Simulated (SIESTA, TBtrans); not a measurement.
## Transport through 9 layers of MgO(001) between Fe (100) leads (relaxed at zero bias, lead layers held)

Aim: how much does the transmission of 9 layers of MgO(001) between Fe (100) leads (relaxed at zero bias, lead layers held) hang on the level of theory, and what does each level cost? The current runs along the third cell vector; the first and last atoms are layers of the leads.

Calculated with SIESTA 5.4.2 and TBtrans 5.4.2; PBE, numerical atomic orbitals (DZP), PseudoDojo norm-conserving files converted to PSML; other levels are named step by step, in the first sound run; inputs show where later runs differ.

## Step 1: Set-up

The cell holds 35 atoms: 17 Fe, 9 O and 9 Mg. Its edges and angles: a = 2.866 Å, b = 2.866 Å, c = 44.588 Å, α = 90.0°, β = 90.0°, γ = 90.0°. Regions: left electrode layer, 6 atoms (6 Fe); scattering region, 23 atoms (5 Fe, 9 O and 9 Mg); right electrode layer, 6 atoms (6 Fe). The structure's axis is c.

## Step 2: Relaxing the channel

Contact distances set the coupling to the leads, so they are relaxed before any transport step; the lead layers are held so that they stay copies of the electrode cell.

Contents of RELAX.fdf:

```
SystemLabel RELAX
NumberOfAtoms 35
NumberOfSpecies 3
%block ChemicalSpeciesLabel
  1 26 Fe
  2 8 O
  3 12 Mg
%endblock ChemicalSpeciesLabel
LatticeConstant 1.0 Ang
%block LatticeVectors
  2.866000 0.000000 0.000000
  0.000000 2.866000 0.000000
  0.000000 0.000000 44.588000
%endblock LatticeVectors
AtomicCoordinatesFormat Ang
%block AtomicCoordinatesAndAtomicSpecies
  0.000000 0.000000 0.716500 1
  1.433000 1.433000 2.149500 1
  0.000000 0.000000 3.582500 1
  1.433000 1.433000 5.015500 1
  0.000000 0.000000 6.448500 1
  1.433000 1.433000 7.881500 1
  0.000000 0.000000 9.314500 1
  1.433000 1.433000 10.747500 1
  1.433000 1.433000 12.897500 2
  0.000000 0.000000 12.897500 3
  0.000000 0.000000 15.067500 2
  1.433000 1.433000 15.067500 3
  1.433000 1.433000 17.237500 2
  0.000000 0.000000 17.237500 3
  0.000000 0.000000 19.407500 2
  1.433000 1.433000 19.407500 3
  1.433000 1.433000 21.577500 2
  0.000000 0.000000 21.577500 3
  0.000000 0.000000 23.747500 2
  1.433000 1.433000 23.747500 3
  1.433000 1.433000 25.917500 2
  0.000000 0.000000 25.917500 3
  0.000000 0.000000 28.087500 2
  1.433000 1.433000 28.087500 3
  1.433000 1.433000 30.257500 2
  0.000000 0.000000 30.257500 3
  1.433000 1.433000 32.407500 1
  0.000000 0.000000 33.840500 1
  1.433000 1.433000 35.273500 1
  0.000000 0.000000 36.706500 1
  1.433000 1.433000 38.139500 1
  0.000000 0.000000 39.572500 1
  1.433000 1.433000 41.005500 1
  0.000000 0.000000 42.438500 1
  1.433000 1.433000 43.871500 1
%endblock AtomicCoordinatesAndAtomicSpecies
%block DM.InitSpin
  1 2.60
  2 2.60
  3 2.60
  4 2.60
  5 2.60
  6 2.60
  7 2.60
  8 2.60
  27 2.60
  28 2.60
  29 2.60
  30 2.60
  31 2.60
  32 2.60
  33 2.60
  34 2.60
  35 2.60
%endblock DM.InitSpin
XC.Functional GGA
XC.Authors PBE
PAO.BasisSize DZP
PAO.EnergyShift 0.01 Ry
PAO.SplitNorm 0.15
Mesh.Cutoff 200 Ry
ElectronicTemperature 1200 K
Spin polarized
MaxSCFIterations 100
SCF.MustConverge false
SCF.DM.Tolerance 0.001
SCF.H.Tolerance 0.01 eV
SCF.Mixer.Method Pulay
SCF.Mixer.Weight 0.1
SCF.Mixer.History 8
WriteMullikenPop 1
%block kgrid.MonkhorstPack
  4 0 0 0.0
  0 4 0 0.0
  0 0 1 0.0
%endblock kgrid.MonkhorstPack
Diag.ParallelOverK true
MD.TypeOfRun Broyden
MD.Steps 14
MD.MaxForceTol 0.1 eV/Ang
MD.MaxDispl 0.15 Ang
Geometry.Must.Converge false
WriteForces true
WriteMDXmol true
%block Geometry.Constraints
  atom [1 -- 6]
  atom [30 -- 35]
%endblock Geometry.Constraints
```

Command:

```bash
> OMP_NUM_THREADS=1 mpirun -n 4 siesta RELAX.fdf > relax.out
```

The log of the run:

```text
[set-up: chosen lines alone; mixer, timer, moment and ruler lines and repeats of a warning are left out throughout]
                           *  WELCOME TO SIESTA  *
reinit: Reading from file RELAX.fdf
reinit: System Label: RELAX
Semicore shell(s) with  8 electrons included in the valence for Fe
Semicore shell(s) with  8 electrons included in the valence for Mg
%block PAO.Basis                 # Define Basis set
# WARNING: This information might be incomplete!
Fe                    5                    # Species label, number of l-shells
 n=3   0   1                         # n, l, Nzeta
   2.379
   1.000
 n=4   0   2                         # n, l, Nzeta
   6.575      4.796
   1.000      1.000
 n=3   1   1                         # n, l, Nzeta
   2.635
   1.000
 n=4   1   1                         # n, l, Nzeta
   6.575
   1.000
 n=3   2   2                         # n, l, Nzeta
   4.098      2.575
   1.000      1.000
O                     2                    # Species label, number of l-shells
 n=2   0   2                         # n, l, Nzeta
   3.532      2.299
   1.000      1.000
 n=2   1   2 P   1                   # n, l, Nzeta, Polarization, NzetaPol
   4.300      2.782
   1.000      1.000
Mg                    4                    # Species label, number of l-shells
 n=2   0   1                         # n, l, Nzeta
   2.332
   1.000
 n=3   0   2                         # n, l, Nzeta
   7.124      5.248
   1.000      1.000
 n=2   1   1                         # n, l, Nzeta
   2.593
   1.000
 n=3   1   1                         # n, l, Nzeta
   7.124
   1.000
%endblock PAO.Basis
siesta: System type = bulk
initatomlists: Number of atoms, orbitals, and projectors:     35   521   495
redata: Spin configuration                          = collinear
redata: Mesh Cutoff                                 =   200.0000 Ry
redata: Max. number of SCF Iter                     =      100
Total number of electrons:   416.000000
siesta: k-grid: Number of k-points = 11
  [ 1 -- 6 ]
  [ 30 -- 35 ]
                        Begin Broyden opt. move =      0
Attempting to read DM from file... Failed...
InitMesh: MESH = 30 x 30 x 384 = 345600
InitMesh: Mesh cutoff (required, used) =   200.000   204.988 Ry
[...]
iscf     Eharris(eV)        E_KS(eV)     FreeEng(eV)     dDmax    Ef(eV) dHmax(eV)
   scf:    1   -76251.213933   -76498.259031   -76499.027380  0.628354 -2.177942 29.180535
   scf:    2   -72741.056933   -75292.083659   -75292.864922  0.500062 -3.102827393.771811
   scf:    3   -74840.634124   -75070.936676   -75071.751783  0.039839 -3.044750428.205896
   scf:    4   -74161.332548   -74690.944621   -74691.662288  0.317687 -3.266368503.666432
   scf:    5   -75968.934118   -76387.116965   -76387.761191  0.562253 -4.002246138.845261
   scf:    6   -76500.686240   -76522.666788   -76523.312051  0.057879 -4.028913 42.896389
   scf:    7   -76545.067109   -76538.423481   -76539.122020  0.069616 -3.964236 36.499806
   scf:    8   -76529.022606   -76549.223341   -76549.981878  0.162057 -4.018857 26.775959
   scf:    9   -76504.760564   -76550.166329   -76550.967724  0.225247 -4.114324 35.181084
   scf:   10   -76493.568341   -76530.340153   -76531.068127  0.151141 -4.217347 52.306372
   scf:   11   -76455.120504   -76551.637056   -76552.333366  0.340210 -4.191824 41.590787
   scf:   12   -76567.029032   -76561.086029   -76561.745251  0.041125 -4.182539 34.615023
[... 226 or more further cycles, with the geometry moves between them ...]
   scf:   23   -76574.203695   -76574.204069   -76574.876957  0.000410 -4.234267  0.131850
   scf:   24   -76574.204266   -76574.204260   -76574.877144  0.000202 -4.234329  0.041281
   scf:   25   -76574.203820   -76574.204150   -76574.876917  0.000256 -4.234729  0.139157
   scf:   26   -76574.203801   -76574.204173   -76574.877028  0.000286 -4.234838  0.100407
   scf:   27   -76574.203205   -76574.203955   -76574.876886  0.000331 -4.234909  0.152608
   scf:   28   -76574.203777   -76574.204191   -76574.877056  0.000359 -4.234684  0.086346
   scf:   29   -76574.204135   -76574.204234   -76574.877054  0.000275 -4.235074  0.096749
   scf:   30   -76574.204122   -76574.204233   -76574.877157  0.000275 -4.234936  0.025350
   scf:   31   -76574.204279   -76574.204267   -76574.877142  0.000116 -4.235199  0.035628
   scf:   32   -76574.204059   -76574.204216   -76574.877092  0.000180 -4.235229  0.071525
   scf:   33   -76574.204206   -76574.204250   -76574.877162  0.000181 -4.235030  0.015942
   scf:   34   -76574.204268   -76574.204260   -76574.877164  0.000055 -4.235132  0.008209
SCF Convergence by DM+H criterion
max |DM_out - DM_in|         :     0.0000551272
max |H_out - H_in|      (eV) :     0.0082093188
SCF cycle converged after 34 iterations
[...]
siesta: E_KS(eV) =           -76574.2043
[...]
Max    0.069114    constrained
[...]
outcoor: Relaxed atomic coordinates (Ang):
[...]
siesta: Final energy (eV):
siesta:  Band Struct. =  -14749.632943
siesta:       Kinetic =   37775.752222
siesta:       Hartree =   95097.977794
siesta:         Edftu =       0.000000
siesta:       Eso     =       0.000000
siesta:    Ext. field =       0.000000
siesta:         Exch. =  -10612.481667
siesta:         Corr. =    -617.285785
siesta:     Bulk bias =       0.000000
siesta:   Exch.-corr. =  -11229.767452
siesta:  Ion-electron = -230746.648917
siesta:       Ion-ion =   32528.482092
siesta:       Ekinion =       0.000000
siesta: D3 dispersion =       0.000000
siesta:         Total =  -76574.204260
siesta:         Fermi =      -4.235132
[...]
WARNING: BASIS_ENTHALPY and BASIS_HARRIS_ENTHALPY files are deprecated. They will be removed in future releases.
[...]
Job completed
Job completed
```

It took 29 min on 4 MPI ranks of Arm Neoverse V2, shared host; peak memory 1.2 GiB.

The steps of the relaxation:

| step | energy less that of the first step (eV) |
| --- | --- |
| 1 | 0.0000 |
| 2 | -0.0706 |
| 3 | -0.1182 |
| 4 | -0.1269 |
| 5 | -0.1469 |
| 6 | -0.1455 |
| 7 | -0.1513 |
| 8 | -0.1510 |
| 9 | -0.1487 |
| 10 | -0.1515 |

The atoms that moved most (Å):

| atom | dx | dy | dz | length |
| --- | --- | --- | --- | --- |
| Fe27 | 0.000 | 0.000 | 0.111 | 0.111 |
| Fe8 | 0.000 | 0.000 | -0.092 | 0.092 |
| Mg26 | 0.000 | 0.000 | 0.057 | 0.057 |
| Mg10 | 0.000 | 0.000 | -0.024 | 0.024 |
| Mg12 | 0.000 | 0.000 | 0.017 | 0.017 |
| O9 | 0.000 | 0.000 | 0.017 | 0.017 |
| Fe28 | 0.000 | 0.000 | 0.016 | 0.016 |
| Fe29 | 0.000 | 0.000 | 0.016 | 0.016 |

Final coordinates:

```cif
data_structure
_symmetry_space_group_name_H-M 'P 1'
_symmetry_Int_Tables_number 1
_cell_length_a 2.8660
_cell_length_b 2.8660
_cell_length_c 44.5880
_cell_angle_alpha 90.000
_cell_angle_beta 90.000
_cell_angle_gamma 90.000
_cell_volume 366.24
loop_
_atom_site_label
_atom_site_type_symbol
_atom_site_fract_x
_atom_site_fract_y
_atom_site_fract_z
_atom_site_occupancy
Fe1 Fe 0.00000 0.00000 0.01607 1
Fe2 Fe 0.50000 0.50000 0.04821 1
Fe3 Fe 0.00000 0.00000 0.08035 1
Fe4 Fe 0.50000 0.50000 0.11249 1
Fe5 Fe 0.00000 0.00000 0.14462 1
Fe6 Fe 0.50000 0.50000 0.17676 1
Fe7 Fe 0.00000 0.00000 0.20885 1
Fe8 Fe 0.50000 0.50000 0.23899 1
O9 O 0.50000 0.50000 0.28964 1
Mg10 Mg 0.00000 0.00000 0.28873 1
O11 O 0.00000 0.00000 0.33804 1
Mg12 Mg 0.50000 0.50000 0.33831 1
O13 O 0.50000 0.50000 0.38664 1
Mg14 Mg 0.00000 0.00000 0.38664 1
O15 O 0.00000 0.00000 0.43519 1
Mg16 Mg 0.50000 0.50000 0.43514 1
O17 O 0.50000 0.50000 0.48397 1
Mg18 Mg 0.00000 0.00000 0.48412 1
O19 O 0.00000 0.00000 0.53260 1
Mg20 Mg 0.50000 0.50000 0.53266 1
O21 O 0.50000 0.50000 0.58119 1
Mg22 Mg 0.00000 0.00000 0.58111 1
O23 O 0.00000 0.00000 0.63018 1
Mg24 Mg 0.50000 0.50000 0.63013 1
O25 O 0.50000 0.50000 0.67884 1
Mg26 Mg 0.00000 0.00000 0.67989 1
Fe27 Fe 0.50000 0.50000 0.72932 1
Fe28 Fe 0.00000 0.00000 0.75932 1
Fe29 Fe 0.50000 0.50000 0.79146 1
Fe30 Fe 0.00000 0.00000 0.82324 1
Fe31 Fe 0.50000 0.50000 0.85538 1
Fe32 Fe 0.00000 0.00000 0.88751 1
Fe33 Fe 0.50000 0.50000 0.91965 1
Fe34 Fe 0.00000 0.00000 0.95179 1
Fe35 Fe 0.50000 0.50000 0.98393 1
```

Numbers from this step:

| Item | Value |
| --- | --- |
| free energy | -76574.8772 eV |
| Fermi energy | -4.235 eV |
| orbitals | 521 |
| largest force component on a free atom | 0.06911 eV/Å |
| geometry steps | 11 |

Mulliken moment by element, in μB:

| element | atoms | mean | spread (r.m.s.) | least | largest |
| --- | --- | --- | --- | --- | --- |
| Fe | 17 | 2.41 | 0.21 | 2.29 | 2.98 |
| O | 9 | 0.01 | 0.01 | 0.00 | 0.03 |
| Mg | 9 | -0.01 | 0.03 | -0.06 | 0.01 |

The atoms farthest from the mean of their element:

| atom | x, y, z (Å) | Mulliken moment (μB) |
| --- | --- | --- |
| Fe8 | 1.43, 1.43, 10.66 | 2.98 |
| Fe27 | 1.43, 1.43, 32.52 | 2.97 |
| Fe30 | 0.00, 0.00, 36.71 | 2.29 |
| Fe31 | 1.43, 1.43, 38.14 | 2.29 |
| Fe4 | 1.43, 1.43, 5.02 | 2.30 |
| Fe35 | 1.43, 1.43, 43.87 | 2.30 |
| Fe2 | 1.43, 1.43, 2.15 | 2.31 |
| Fe33 | 1.43, 1.43, 41.01 | 2.31 |

The path lists 10 of the run's 11 geometries; the energy of the last one is missing from the table. From the first geometry to the last the energy changes by -0.152 eV.

## Step 3: The electrode

This step: PBE, numerical atomic orbitals (DZP), PseudoDojo norm-conserving files converted to PSML; periodic bulk run (SIESTA 5.4.2).

System of this step: principal layer of the lead. The cell holds 6 atoms: 6 Fe. Cell: a = 2.866 Å, b = 2.866 Å, c = 8.598 Å, α = 90.0°, β = 90.0°, γ = 90.0°. The structure's axis is c.

The half-infinite leads enter through self-energies, which come from the Hamiltonian of one bulk principal layer. This run also gives the lead's Fermi level, to which the junction is matched.

Contents of ELEC.fdf:

```
SystemLabel ELEC
NumberOfAtoms 6
NumberOfSpecies 3
%block ChemicalSpeciesLabel
  1 26 Fe
  2 8 O
  3 12 Mg
%endblock ChemicalSpeciesLabel
LatticeConstant 1.0 Ang
%block LatticeVectors
  2.866000 0.000000 0.000000
  0.000000 2.866000 0.000000
  0.000000 0.000000 8.598000
%endblock LatticeVectors
AtomicCoordinatesFormat Ang
%block AtomicCoordinatesAndAtomicSpecies
  0.000000 0.000000 0.716500 1
  1.433000 1.433000 2.149500 1
  0.000000 0.000000 3.582500 1
  1.433000 1.433000 5.015500 1
  0.000000 0.000000 6.448500 1
  1.433000 1.433000 7.881500 1
%endblock AtomicCoordinatesAndAtomicSpecies
%block DM.InitSpin
  1 2.60
  2 2.60
  3 2.60
  4 2.60
  5 2.60
  6 2.60
%endblock DM.InitSpin
XC.Functional GGA
XC.Authors PBE
PAO.BasisSize DZP
PAO.EnergyShift 0.01 Ry
PAO.SplitNorm 0.15
Mesh.Cutoff 300 Ry
ElectronicTemperature 300 K
Spin polarized
MaxSCFIterations 200
SCF.MustConverge true
SCF.DM.Tolerance 0.0001
SCF.H.Tolerance 0.001 eV
SCF.Mixer.Method Pulay
SCF.Mixer.Weight 0.05
SCF.Mixer.History 10
WriteMullikenPop 1
%block kgrid.MonkhorstPack
  10 0 0 0.0
  0 10 0 0.0
  0 0 12 0.0
%endblock kgrid.MonkhorstPack
Diag.ParallelOverK true
TS.HS.Save true
TS.DE.Save true
```

Command:

```bash
> OMP_NUM_THREADS=1 mpirun -n 4 siesta ELEC.fdf > periodic.lead.out
```

The log of the run:

```text
[set-up: chosen lines alone; mixer, timer, moment and ruler lines and repeats of a warning are left out throughout]
                           *  WELCOME TO SIESTA  *
reinit: Reading from file ELEC.fdf
reinit: System Label: ELEC
Semicore shell(s) with  8 electrons included in the valence for Fe
Semicore shell(s) with  8 electrons included in the valence for Mg
%block PAO.Basis                 # Define Basis set
# WARNING: This information might be incomplete!
Fe                    5                    # Species label, number of l-shells
 n=3   0   1                         # n, l, Nzeta
   2.379
   1.000
 n=4   0   2                         # n, l, Nzeta
   6.575      4.796
   1.000      1.000
 n=3   1   1                         # n, l, Nzeta
   2.635
   1.000
 n=4   1   1                         # n, l, Nzeta
   6.575
   1.000
 n=3   2   2                         # n, l, Nzeta
   4.098      2.575
   1.000      1.000
O                     2                    # Species label, number of l-shells
 n=2   0   2                         # n, l, Nzeta
   3.532      2.299
   1.000      1.000
 n=2   1   2 P   1                   # n, l, Nzeta, Polarization, NzetaPol
   4.300      2.782
   1.000      1.000
Mg                    4                    # Species label, number of l-shells
 n=2   0   1                         # n, l, Nzeta
   2.332
   1.000
 n=3   0   2                         # n, l, Nzeta
   7.124      5.248
   1.000      1.000
 n=2   1   1                         # n, l, Nzeta
   2.593
   1.000
 n=3   1   1                         # n, l, Nzeta
   7.124
   1.000
%endblock PAO.Basis
siesta: System type = bulk
initatomlists: Number of atoms, orbitals, and projectors:      6   114   108
redata: Spin configuration                          = collinear
redata: Mesh Cutoff                                 =   300.0000 Ry
redata: Max. number of SCF Iter                     =      200
Total number of electrons:    96.000000
siesta: k-grid: Number of k-points = 660
Attempting to read DM from file... Failed...
InitMesh: MESH = 30 x 30 x 90 = 81000
InitMesh: Mesh cutoff (required, used) =   300.000   302.825 Ry
[...]
iscf     Eharris(eV)        E_KS(eV)     FreeEng(eV)     dDmax    Ef(eV) dHmax(eV)
   scf:    1   -20384.439276   -20439.300187   -20439.312542  0.503140 -2.229971 11.610134
   scf:    2   -20448.750125   -20444.147119   -20444.159632  0.052121 -2.601901  9.963313
   scf:    3   -20460.301363   -20457.671010   -20457.684795  0.238227 -4.824219  0.801368
   scf:    4   -20457.509222   -20457.707218   -20457.721883  0.027337 -4.545935  0.883106
   scf:    5   -20457.963478   -20457.827709   -20457.842442  0.042380 -4.647630  0.318822
   scf:    6   -20457.861639   -20457.850299   -20457.864576  0.012414 -4.702150  0.055237
   scf:    7   -20457.850331   -20457.850341   -20457.864678  0.005754 -4.699679  0.095560
   scf:    8   -20457.852813   -20457.852244   -20457.866356  0.002879 -4.721017  0.009526
   scf:    9   -20457.852240   -20457.852243   -20457.866347  0.000133 -4.721020  0.012301
   scf:   10   -20457.852248   -20457.852246   -20457.866355  0.000069 -4.720257  0.008925
   scf:   11   -20457.852228   -20457.852238   -20457.866336  0.000127 -4.721293  0.014539
   scf:   12   -20457.852218   -20457.852240   -20457.866365  0.000355 -4.717831  0.001403
mix: Pulay -- inversion failed, > SVD [rank/size] 7 / 9
   scf:   13   -20457.852245   -20457.852243   -20457.866366  0.000043 -4.718296  0.000627
SCF Convergence by DM+H criterion
max |DM_out - DM_in|         :     0.0000426750
max |H_out - H_in|      (eV) :     0.0006269753
SCF cycle converged after 13 iterations
[...]
siesta: E_KS(eV) =           -20457.8522
[...]
Max    0.000000    constrained
[...]
siesta: Final energy (eV):
siesta:  Band Struct. =   -3488.496891
siesta:       Kinetic =    9406.327600
siesta:       Hartree =    5103.891426
siesta:         Edftu =       0.000000
siesta:       Eso     =       0.000000
siesta:    Ext. field =       0.000000
siesta:         Exch. =   -2746.006123
siesta:         Corr. =    -157.134957
siesta:     Bulk bias =       0.000000
siesta:   Exch.-corr. =   -2903.141080
siesta:  Ion-electron =  -20188.304039
siesta:       Ion-ion =  -11876.626150
siesta:       Ekinion =       0.000000
siesta: D3 dispersion =       0.000000
siesta:         Total =  -20457.852243
siesta:         Fermi =      -4.718296
[...]
WARNING: BASIS_ENTHALPY and BASIS_HARRIS_ENTHALPY files are deprecated. They will be removed in future releases.
[...]
Mulliken Atomic Populations:
Atom #   charge [q] valence [e]      Sz [e]  Species
     1     0.000000   16.000000    2.310382  Fe
     2     0.000000   16.000000    2.310382  Fe
     3     0.000000   16.000000    2.310382  Fe
     4    -0.000000   16.000000    2.310382  Fe
     5    -0.000000   16.000000    2.310382  Fe
     6    -0.000000   16.000000    2.310382  Fe
-------------------------------------------
 Total     0.000000               13.862290
[...]
Job completed
Job completed
```

It took 50 s on 4 MPI ranks; peak memory 0.77 GiB.

Numbers from this step:

```
free energy                                    : -20457.8664 eV
Fermi energy                                   : -4.718 eV
orbitals                                       : 114
largest coupling past the next principal layer : 0 eV
```

Mulliken moment by atom:

| atom | Mulliken moment (μB) |
| --- | --- |
| Fe1 | 2.31 |
| Fe2 | 2.31 |
| Fe3 | 2.31 |
| Fe4 | 2.31 |
| Fe5 | 2.31 |
| Fe6 | 2.31 |

SIESTA lists orbital radii in bohr. The longest on the lead's atoms, 6.58 bohr, is 3.48 Å, so two such orbitals overlap up to 6.96 Å; the nearest atoms of layers two apart are 10.23 Å apart. The projectors of the pseudopotentials let the Hamiltonian reach a little farther than the overlap.

A principal layer may touch only the next one. The stored Hamiltonian has no element past the next layer.

(Part 1 of 4 ends here.)

[Logs are printed without paths, hosts, clocks, repeated set-up lines and the standing remarks that a program may print on its own settings, such as how far it seeks lower states.]

[Hosts, paths, dates, database ids (printed as entryN), source tags and the programs' standing remarks are cut or masked in the printed files.]

[The hand estimate by Mott's formula is printed only where it lies within 25 % of the full integral.]
